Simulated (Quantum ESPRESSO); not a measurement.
# Calculated records

Some values are withheld and marked by numbers in brackets.

## MgO (P6_3mc): cell and dielectric tensors by ph.x

It takes space group P6_3mc (No. 186, hexagonal). Conventional cell: a = 3.302 Å, b = 3.302 Å, c = 5.025 Å, α = 90.00°, β = 90.00°, γ = 120.00°. Nearest to Mg lie 4 O at 1.98 to 1.99 Å. Nearest to O lie 4 Mg at 1.98 to 1.99 Å. Farther neighbours and most contacts between anions are not listed.

```xyz
4
Lattice="3.3019 0.0000 0.0000 -1.6510 2.8596 0.0000 0.0000 0.0000 5.0248" Properties=species:S:1:pos:R:3 pbc="T T T"
Mg    1.6510    0.9532    2.4604
Mg    0.0000    1.9064    4.9728
O     0.0000    1.9064    1.9414
O     1.6510    0.9532    4.4538
```

| Property | Result |
| --- | --- |
| method | Quantum ESPRESSO plane-wave DFT, PBEsol, GBRV 1.5 PBEsol potentials; DFPT dielectric tensors, Born charges and zone-centre modes of the host (and 1 further level or step) |
| program | Quantum ESPRESSO 7.5 |
| settings of one run | pp set GBRV 1.5 PBEsol, k points 8x8x6 Gamma-centred, cutoff 544.228 eV, 20 bands, potential files O: o_pbesol_v1.2.uspp.F.UPF, Mg: mg_pbesol_v1.4.uspp.F.UPF, valence O: 6.0, Mg: 10.0 e, potential kinds O: us, Mg: us, cell from relaxed with Quantum ESPRESSO at this level in an earlier run |
| cost | 2 runs, 3.6 min in all on 4 MPI ranks of Arm Neoverse V1, shared host (the runs of this entry) |
| notes | The structure was built from a prototype and need not be the compound’s stable phase. |
| electronic dielectric constant, mean | [2] |
| static dielectric constant, mean | [1] |
| lowest optical mode | 190 cm⁻¹ |
| highest optical mode without the long-range field | 519 cm⁻¹ |

**Question.** What are the withheld values?

[1] static dielectric constant, mean (MgO (P6_3mc)): 6.17. The electrons alone screen by 3.06 on average and the ions raise this to 6.17, so the ions give 50 % of the static constant.
[2] electronic dielectric constant, mean (MgO (P6_3mc)): 3.06. The electrons alone screen by 3.06 on average and the ions raise this to 6.17, so the ions give 50 % of the static constant.

[Logs are printed without paths, hosts, clocks, repeated set-up lines and the standing remarks that a program may print on its own settings, such as how far it seeks lower states.]

[Hosts, paths, dates, database ids (printed as entryN), source tags and the programs' standing remarks are cut or masked in the printed files.]
